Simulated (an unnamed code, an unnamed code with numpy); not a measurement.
# Calculated records

```json
{"subject": "Band extrema and thermoelectric coefficients of GaAs (6H polytype, cell built by hand)", "lattice_ang": [[4.0014, 0.0, 0.0], [-2.0007, 3.4653, 0.0], [0.0, 0.0, 19.6678]], "atoms": [["Ga", 0.0, 0.0, 0.9999], ["Ga", 0.3333, 0.6667, 0.167], ["Ga", 0.6667, 0.3333, 0.3333], ["Ga", 0.0, 0.0, 0.4999], ["Ga", 0.6667, 0.3333, 0.667], ["Ga", 0.3333, 0.6667, 0.8333], ["As", 0.0, 0.0, 0.1253], ["As", 0.3333, 0.6667, 0.2917], ["As", 0.6667, 0.3333, 0.4579], ["As", 0.0, 0.0, 0.6253], ["As", 0.6667, 0.3333, 0.7917], ["As", 0.3333, 0.6667, 0.9579]], "method": "DFT r2SCAN, scalar-relativistic, plane waves, PAW; PAW set soft_1", "program": "unnamed code and the unnamed code with numpy post-processing", "settings_of_one_run": "cutoff 500 eV, 9×9×2 k-mesh, fixed occupations, PAW set soft 1", "cost": "5 runs, 16 min in all on 4 threads of Intel Xeon at 2.50GHz (Skylake/Cascade Lake), shared host (the runs of this entry)", "notes": "Semilocal functionals usually give gaps that are too small, and light masses that are too light along with them. Spin–orbit coupling is left out, which can shift and split bands of the heavier elements. The cell was built by hand with ideal stacking and relaxed free-standing, without a substrate.", "results": {"gap": "0.972 eV, direct", "valence_band_maximum": "Γ", "conduction_band_minimum": "Γ", "electron_masses_m": "0.0512, 0.0534, 0.0534", "hole_masses_along_100_from_the_top_branch_down_m": "0.902, 0.0493, 0.349", "hole_masses_along_001_from_the_top_branch_down_m": "0.798, 0.798, 0.044", "seebeck_coefficient_at_300_k_p_type_1e19_cm_minus3_x_y_z": "317, 317, 259 µV/K"}}
```

```json
{"subject": "Carriers in InP (4H polytype, cell built by hand)", "lattice_ang": [[4.1739, -0.0, -0.0], [-2.0869, 3.6147, 0.0], [-0.0, 0.0, 13.6614]], "atoms": [["In", 0.6667, 0.3333, 1.0], ["In", 0.0, 0.0, 0.2501], ["In", 0.3333, 0.6667, 0.5], ["In", 0.0, 0.0, 0.7501], ["P", 0.6667, 0.3333, 0.1877], ["P", 1.0, 1.0, 0.4372], ["P", 0.3333, 0.6667, 0.6877], ["P", 1.0, 1.0, 0.9372]], "method": "DFT r2SCAN, scalar-relativistic, plane waves, PAW; PAW set soft_1", "program": "unnamed code and the unnamed code with numpy post-processing", "settings_of_one_run": "cutoff 500 eV, 6×6×2 k-mesh, fixed occupations, PAW set soft 1", "cost": "5 runs, 5.2 min in all on 4 threads of Intel Xeon at 2.50GHz (Skylake/Cascade Lake), shared host (the runs of this entry)", "notes": "Semilocal functionals usually give gaps that are too small, and light masses that are too light along with them. Spin–orbit coupling is left out, which can shift and split bands of the heavier elements. The cell was built by hand with ideal stacking and relaxed free-standing, without a substrate.", "results": {"gap": "1.060 eV, direct", "valence_band_maximum": "Γ", "conduction_band_minimum": "Γ", "electron_masses_m": "0.0722, 0.0781, 0.0781", "hole_masses_along_100_from_the_top_branch_down_m": "1.07, 0.0719, 0.547", "hole_masses_along_001_from_the_top_branch_down_m": "0.997, 0.997, 0.0627", "seebeck_coefficient_at_300_k_p_type_1e19_cm_minus3_x_y_z": "328, 328, 337 µV/K"}}
```

[Launcher and loader lines and one remark on files are left out of these logs.]

[Logs are printed without paths, hosts, clocks, repeated set-up lines and the standing remarks that a program may print on its own settings, such as how far it seeks lower states.]

[Hosts, paths, dates, database ids (printed as entryN), source tags and the programs' standing remarks are cut or masked in the printed files.]
